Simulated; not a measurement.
# Stack of Ti2CCl2 MXene under Ti2CO2 MXene, upper layer turned by 180° in a perpendicular field

What dipole does a perpendicular field induce in the stack of Ti2CCl2 MXene under Ti2CO2 MXene, upper layer turned by 180°? A positive field points along +c.

Program: an electronic-structure code. Level of theory: plane-wave DFT, PBEsol-D3(BJ), built-in PAW. Results are calculated unless marked as measured.

**1. The structure**

The cell holds 10 atoms: 2 Cl, 4 Ti, 2 C and 2 O. Its edges and angles: a = 3.100 Å, b = 3.100 Å, c = 31.465 Å, α = 90.0°, β = 90.0°, γ = 120.0°. Regions: layer 1: Ti2CCl2 MXene, 5 atoms (2 Cl, 2 Ti and 1 C); layer 2: Ti2CO2 MXene, 5 atoms (2 O, 2 Ti and 1 C). Vacuum lies along c.

**2. Relaxation**

The starting cell is a guess, so the in-plane lattice and the atoms are relaxed first, with the slab cut off from its images along the normal. The program lengthens the vector along the normal by itself, so c and the volume that it reports differ from the typed ones.

Input file input.yaml:

```yaml
crystal:
  lattice:
    - [3.10024, 0.0, 0.0]
    - [-1.55012, 2.6848865978, 0.0]
    - [0.0, 0.0, 31.4646722297]
  atoms:
    - { symbol: Cl, position: [0.3333333333, 0.6666666667, 0.2860350788] }
    - { symbol: Ti, position: [0.6666666667, 0.3333333333, 0.3396677333] }
    - { symbol: C, position: [0.0, 0.0, 0.3785453703] }
    - { symbol: Ti, position: [0.3333333333, 0.6666666667, 0.4174230074] }
    - { symbol: Cl, position: [0.6666666667, 0.3333333333, 0.4710556619] }
    - { symbol: O, position: [0.0, 0.0, 0.5664006882] }
    - { symbol: Ti, position: [0.6666666667, 0.3333333333, 0.6013051676] }
    - { symbol: C, position: [0.3333333333, 0.6666666667, 0.6401828047] }
    - { symbol: Ti, position: [0.0, 0.0, 0.6790604417] }
    - { symbol: O, position: [0.6666666667, 0.3333333333, 0.7139649212] }
  periodic: [true, true, false]
kpoints:
  mp_grid: { grid: [12, 12, 1] }
hamiltonian:
  xc: pbesol
  dispersion: d3bj
scf:
  occupations: { method: fermi_dirac, width: 0.05 }
  convergence: { dr2_threshold: 1.0e-09 }
relax:
  f_tol: 0.004
  max_steps: 90
  cell: {}
output:
  write_potential: true
  write_density: true
  volumetric_format: npy
```

On the command line:

```console
$ dft run input.yaml --threads 4 --pin off --max-ram 6144MiB --backend cpu --events-out ev --progress --plain --runs-dir out
```

The runs that follow: atoms held, field 0; single point, field 0.03 V/Å; single point, field -0.03 V/Å; atoms held, field 0.15 V/Å; atoms held, field 0.25 V/Å; atoms held, field -0.25 V/Å; response, atoms held; field on, atoms free, field 0.1 V/Å; field on, atoms free, field -0.1 V/Å; response, atoms relaxed; A changed input: efield.amplitude = -0.3 and efield.ramp_width = 0.04; A changed input. Settings of the main run: cutoff 420 eV, 18×18×1 k-mesh, smearing width 0.05 eV, 2 layers, stack of Ti2CCl2 MXene under Ti2CO2 MXene, upper layer turned by 180°.

**Question.** What will these runs give for the step between the vacuum levels?

The induced dipole equals that of a perfect conductor 13.79 Å thick, while the outer atoms lie 12.54 Å apart. The two faces differ: the vacuum level above lies 1.11 eV higher than the one below. Letting the atoms follow the field adds 0.33 Å to the equivalent conductor thickness: the ionic part of the response.

```
gap without field                             : none
work function, upper face                     : 5.42 eV
step between the vacuum levels                : 1.11 eV
equivalent conductor thickness, atoms held    : 13.8 Å
equivalent conductor thickness, atoms relaxed : 14.1 Å
```

There is no gap over 0.03 eV, with or without the field. The main runs have no spin polarisation; a magnetic state could lie lower and would change these results. The MXene's terminations sit over the metal atoms of its far layer; the site over carbon or nitrogen, which some compounds prefer, was not run. With this functional, D3(BJ) tends to leave the relaxed cell short of measured lattice constants, by some per cent.

Measured cost of this study's runs, whether or not they are used above (PBEsol-D3(BJ), Ti2CClO, 10 atoms, cutoff 420 eV), all on 4 threads of Arm Neoverse V2, shared host:

| run | k-mesh | runs | wall time |
| --- | --- | --- | --- |
| cell relaxation | 12×12×1 | 1 | 2.6 min |
| SCF, bands and DOS | 18×18×1 | 2 | 47 to 52 s each |
| SCF and bands | 18×18×1 | 4 | 34 to 35 s each |
| relaxation of atoms | 12×12×1 | 2 | 31 to 35 s each |
| SCF and bands (altered settings) | 18×18×1 | 2 | 32 to 34 s each |

[Logs are printed without paths, hosts, clocks, repeated set-up lines and the standing remarks that a program may print on its own settings, such as how far it seeks lower states.]

[Hosts, paths, dates, database ids (printed as entryN), source tags and the programs' standing remarks are cut or masked in the printed files.]

[Maps of the electrostatic potential energy from the program leave out the sawtooth potential of an applied field or a dipole correction, so their vacuum need not be flat; planar profiles and work functions include it.]
